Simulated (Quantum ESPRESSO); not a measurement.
# Carriers in GeCl2 (invented, CdI2 type), part 6 of 7

How do electrons and holes move in GeCl2 (invented, CdI2 type)? Find the band edges, their curvature and the transport coefficients against doping.

Quantum ESPRESSO 7.5; DFT PBEsol, scalar-relativistic, plane waves, GBRV ultrasoft pseudopotentials.

So far. Step 4 (Ground state): At this level the gap is 2.34 eV on the k-mesh of the self-consistent run, which can miss the band edges. Step 6 (Bands along a path): On this path the gap is indirect, 2.34 eV, with the valence top at H and the conduction bottom at A. The least direct gap is 2.72 eV. The relaxed cell has a = 3.851, c = 6.237 Å (conventional setting).

## (9) Curvature at the band edges

The curvature is taken from levels at small steps around each extremum, in 13 directions and at two step lengths.

Input file bands.in:

```
&CONTROL
  verbosity = 'high'
  calculation = 'bands'
  prefix      = 'x'
  outdir      = './tmp'
  pseudo_dir  = './pseudo'
/
&SYSTEM
  nbnd = 23
  ibrav       = 0
  nat         = 3
  ntyp        = 2
  ecutwfc     = 45.0
  ecutrho     = 270.0
  occupations = 'fixed'
/
&ELECTRONS
  diago_full_acc = .true.
  diago_thr_init = 1.0d-9
  conv_thr         = 1.0d-12
  mixing_beta      = 0.7
  electron_maxstep = 100
/
ATOMIC_SPECIES
 Ge     72.6300  Ge.upf
 Cl     35.4500  Cl.upf
CELL_PARAMETERS angstrom
     3.851353676    0.000000000    0.000000000
    -1.925676838    3.335370122    0.000000000
     0.000000000    0.000000000    6.236632778
ATOMIC_POSITIONS crystal
 Ge     0.000000000   0.000000000   0.000000000
 Cl     0.333333333   0.666666667   0.235286238
 Cl     0.666666667   0.333333333   0.764713762
K_POINTS crystal
 159
   0.000000000  0.000000000 -0.500000000 1
   0.024518479 -0.012259240 -0.500000000 1
   0.000000000  0.021233626 -0.500000000 1
   0.000000000  0.000000000 -0.460296363 1
   0.017337183  0.006345849 -0.500000000 1
   0.017337183 -0.023683032 -0.500000000 1
   0.017337183 -0.008668591 -0.471925289 1
   0.017337183 -0.008668591 -0.528074711 1
      [... 151 more points cut here ...]
```

Started as:

```bash
$ OMP_NUM_THREADS=1 mpirun -n 4 pw.x -nk 4 -in bands.in > bands.out
```

The log of the run:

```text
[banner, memory and clock lines left out]
Program PWSCF v.7.5

     Atomic positions and unit cell read from directory:
     ./tmp/x.save/

     Message from routine setup:
     using ibrav=0 with symmetry is DISCOURAGED, use correct ibrav instead

     G-vector sticks info

     bravais-lattice index     =            0
     lattice parameter (alat)  =       7.2780  a.u.
     unit-cell volume          =     540.6351 (a.u.)^3
     number of atoms/cell      =            3
     number of atomic types    =            2
     number of electrons       =        28.00
     number of Kohn-Sham states=           23
     kinetic-energy cutoff     =      45.0000  Ry
     charge density cutoff     =     270.0000  Ry
     Exchange-correlation= SLA  PW   PSX  PSC
                           (   1   4  10   8   0   0   0)

     celldm(1)=   7.278004  celldm(2)=   0.000000  celldm(3)=   0.000000
     celldm(4)=   0.000000  celldm(5)=   0.000000  celldm(6)=   0.000000

     crystal axes: (cart. coord. in units of alat)
               a(1) = (   1.000000   0.000000   0.000000 )
               a(2) = (  -0.500000   0.866025   0.000000 )
               a(3) = (   0.000000   0.000000   1.619335 )

     reciprocal axes: (cart. coord. in units 2 pi/alat)
               b(1) = (  1.000000  0.577350 -0.000000 )
               b(2) = (  0.000000  1.154701  0.000000 )
               b(3) = (  0.000000 -0.000000  0.617537 )

     PseudoPot. # 1 for Ge read from file:
     ./pseudo/Ge.upf
     Pseudo is Ultrasoft + core correction, Zval = 14.0
     Using radial grid of  873 points,  6 beta functions with:
                l(1) =   0
                l(2) =   0
                l(3) =   1
                l(4) =   1
                l(5) =   2
                l(6) =   2
     Q(r) pseudized with  8 coefficients,  rinner =    1.400   1.400   1.400
                                                       1.400   1.400

     PseudoPot. # 2 for Cl read from file:
     ./pseudo/Cl.upf
     Pseudo is Ultrasoft + core correction, Zval =  7.0
     Using radial grid of  909 points,  6 beta functions with:
                l(1) =   0
                l(2) =   0
                l(3) =   1
                l(4) =   1
                l(5) =   2
                l(6) =   2
     Q(r) pseudized with  8 coefficients,  rinner =    1.300   1.300   1.300
                                                       1.300   1.300

     atomic species   valence    mass     pseudopotential
     Ge               14.00    72.63000     Ge( 1.00)
     Cl                7.00    35.45000     Cl( 1.00)

     12 Sym. Ops., with inversion, found

   Cartesian axes

     site n.     atom                  positions (alat units)
         1        Ge     tau(   1) = (   0.0000000   0.0000000   0.0000000  )
         2        Cl     tau(   2) = (  -0.0000000   0.5773503   0.3810073  )
         3        Cl     tau(   3) = (   0.5000000   0.2886751   1.2383280  )

   Crystallographic axes

     site n.     atom                  positions (cryst. coord.)
         1        Ge     tau(   1) = (  0.0000000  0.0000000  0.0000000  )
         2        Cl     tau(   2) = (  0.3333333  0.6666667  0.2352862  )
         3        Cl     tau(   3) = (  0.6666667  0.3333333  0.7647138  )

     number of k points=   159
                       cart. coord. in units 2pi/alat
        k(    1) = (   0.0000000   0.0000000  -0.3087687), wk =   0.0125786
        k(    2) = (   0.0245185  -0.0000000  -0.3087687), wk =   0.0125786
        k(    3) = (   0.0000000   0.0245185  -0.3087687), wk =   0.0125786
        k(    4) = (   0.0000000   0.0000000  -0.2842502), wk =   0.0125786
        k(    5) = (   0.0173372   0.0173372  -0.3087687), wk =   0.0125786
        k(    6) = (   0.0173372  -0.0173372  -0.3087687), wk =   0.0125786
        [...]

                       cryst. coord.
        k(    1) = (   0.0000000   0.0000000  -0.5000000), wk =   0.0125786
        k(    2) = (   0.0245185  -0.0122592  -0.5000000), wk =   0.0125786
        k(    3) = (   0.0000000   0.0212336  -0.5000000), wk =   0.0125786
        k(    4) = (   0.0000000   0.0000000  -0.4602964), wk =   0.0125786
        k(    5) = (   0.0173372   0.0063458  -0.5000000), wk =   0.0125786
        k(    6) = (   0.0173372  -0.0236830  -0.5000000), wk =   0.0125786
        [...]

     Dense  grid:    40411 G-vectors     FFT dimensions: (  40,  40,  64)

     Smooth grid:    21951 G-vectors     FFT dimensions: (  32,  32,  54)

     Dynamical RAM for                 wfc:       0.97 MB

     Dynamical RAM for     wfc (w. buffer):       0.97 MB

     Dynamical RAM for           str. fact:       1.23 MB

     Dynamical RAM for           local pot:       0.00 MB

     Dynamical RAM for          nlocal pot:       2.27 MB

     Dynamical RAM for                qrad:       2.64 MB

     Dynamical RAM for          rho,v,vnew:       4.19 MB

     Dynamical RAM for           G-vectors:       2.48 MB

     Dynamical RAM for          h,s,v(r/c):       0.10 MB

     Dynamical RAM for          <psi|beta>:       0.02 MB

     Dynamical RAM for                 psi:       1.93 MB

     Dynamical RAM for                hpsi:       1.93 MB

     Dynamical RAM for                spsi:       1.93 MB

     Dynamical RAM for      wfcinit/wfcrot:       1.95 MB

     Dynamical RAM for           addusdens:      29.44 MB

     The potential is recalculated from file :
     ./tmp/x.save/charge-density

     negative rho (up, down):  2.997E-02 0.000E+00
     Starting wfcs are   17 randomized atomic wfcs +    6 random wfcs

     Band Structure Calculation
     Davidson diagonalization with overlap

     Computing kpt #:     1  of    40 on this pool

     Computing kpt #:     2  of    40 on this pool

     Computing kpt #:     3  of    40 on this pool

     Computing kpt #:     4  of    40 on this pool

     Computing kpt #:     5  of    40 on this pool

     Computing kpt #:     6  of    40 on this pool

     Computing kpt #:     7  of    40 on this pool

     Computing kpt #:     8  of    40 on this pool

     Computing kpt #:     9  of    40 on this pool

     Computing kpt #:    10  of    40 on this pool

     Computing kpt #:    11  of    40 on this pool

     Computing kpt #:    12  of    40 on this pool

     Computing kpt #:    13  of    40 on this pool

     Computing kpt #:    14  of    40 on this pool

     Computing kpt #:    15  of    40 on this pool

     Computing kpt #:    16  of    40 on this pool

[...]
Computing kpt #:    33  of    40 on this pool

     Computing kpt #:    34  of    40 on this pool

     Computing kpt #:    35  of    40 on this pool

     Computing kpt #:    36  of    40 on this pool

     Computing kpt #:    37  of    40 on this pool

     Computing kpt #:    38  of    40 on this pool

     Computing kpt #:    39  of    40 on this pool

     Computing kpt #:    40  of    40 on this pool

     ethr =  1.00E-09,  avg # of iterations = 33.0

     End of band structure calculation

          k = 0.0000 0.0000-0.3088 (  2786 PWs)   bands (ev):

   -21.0884 -21.0884 -21.0874 -21.0821 -21.0821 -12.1099 -11.4789  -3.7084
     0.4318   0.7548   0.7548   0.8872   0.8872   2.4632   5.1873   6.7122
     6.7122  11.3437  11.5762  12.0231  12.0231  13.5089  14.4036

          k = 0.0245-0.0000-0.3088 (  2786 PWs)   bands (ev):

   -21.0885 -21.0884 -21.0874 -21.0821 -21.0821 -12.1075 -11.4777  -3.7112
     0.4314   0.7329   0.7410   0.8838   0.8941   2.4702   5.2048   6.7124
     6.7181  11.3239  11.5812  12.0081  12.0324  13.5209  14.3970

          k = 0.0000 0.0245-0.3088 (  2786 PWs)   bands (ev):

   -21.0885 -21.0884 -21.0874 -21.0821 -21.0821 -12.1075 -11.4777  -3.7112
     0.4314   0.7323   0.7417   0.8831   0.8946   2.4702   5.2048   6.7124
     6.7181  11.3239  11.5812  12.0081  12.0324  13.5209  14.3970

          k = 0.0000 0.0000-0.2843 (  2786 PWs)   bands (ev):

   -21.0884 -21.0884 -21.0874 -21.0821 -21.0821 -12.1112 -11.4771  -3.7113
     0.4400   0.7552   0.7552   0.8867   0.8867   2.4560   5.1896   6.7134
     6.7134  11.2975  11.6150  12.0270  12.0270  13.5282  14.3977

     [... levels at further points cut ...]
          k = 0.1909 0.2532-0.0283 (  2749 PWs)   bands (ev):

   -21.0928 -21.0878 -21.0850 -21.0826 -21.0793 -11.8242 -11.2575  -4.1812
    -0.7439  -0.5522   0.3884   0.6511   1.1067   2.6592   6.4671   6.8055
     7.4230  10.4303  10.9592  11.8776  13.4001  14.1541  14.6245

     XML data file, pseudopotentials, collected wavefunctions
```

Elapsed: 24 s, on 4 MPI ranks of Arm Neoverse V2, shared host; peak memory 0.09 GiB; 94 s of CPU time.

Numbers from this step:

```
gap                             : 2.342 eV
least direct gap at the extrema : 2.724 eV
```

Principal masses from central differences at 0.008 and 0.03 1/Å; none where several bands meet, where no mass tensor could be fitted or where the gap at the point is too small for a parabola; 0.04 and 0.08 1/Å away from Γ, extrapolated to zero step, since the plane-wave count jumps with k; further search points (duplicates, points on the flank of a listed extremum, points without a mass tensor) are left out. Band extrema:

```
      band  point      k1      k2   k3  valleys in the zone  degeneracy  E - E_VBM (eV)  direct gap there (eV)  m1 (m_e)  m2 (m_e)  m3 (m_e)  DOS mass of one valley (m_e)  conductivity mass (m_e)  non-parabolicity (1/eV)
conduction      A       0       0  0.5                    1           1           2.342                  2.724     0.345     0.345      2.62                         0.678                    0.486                        -
   valence      H  0.3333  0.3333  0.5                    2           1               0                  4.261      1.22      1.22      1.63                          1.34                     1.33                        -
```

Cartesian directions of the cell. Directional masses, by row:

```
      band  point  branch from the edge  offset from the edge (eV)  m along 100 (m_e)  m along 010 (m_e)  m along 001 (m_e)  m along 110 (m_e)  m along 101 (m_e)  m along 011 (m_e)  m along 111 (m_e)
conduction      A                     1                          0              0.345              0.345               2.62              0.345               0.61               0.61              0.486
   valence      H                     1                          0               1.22               1.22               1.63               1.22               1.39                1.4               1.33
```

The band alignment (eV, zero at the valence-band maximum):

```
                  energy (eV)
    conduction A         2.34
       valence H         0.00
valence Γ-K 0.49        -0.16
```

The refined gap is 2.342 eV, within a few meV of the value on the ground-state mesh.

(Part 6 of 7 ends here.)

[Launcher and loader lines and one remark on files are left out of these logs.]

[Logs are printed without paths, hosts, clocks, repeated set-up lines and the standing remarks that a program may print on its own settings, such as how far it seeks lower states.]

[Hosts, paths, dates, database ids (printed as entryN), source tags and the programs' standing remarks are cut or masked in the printed files.]
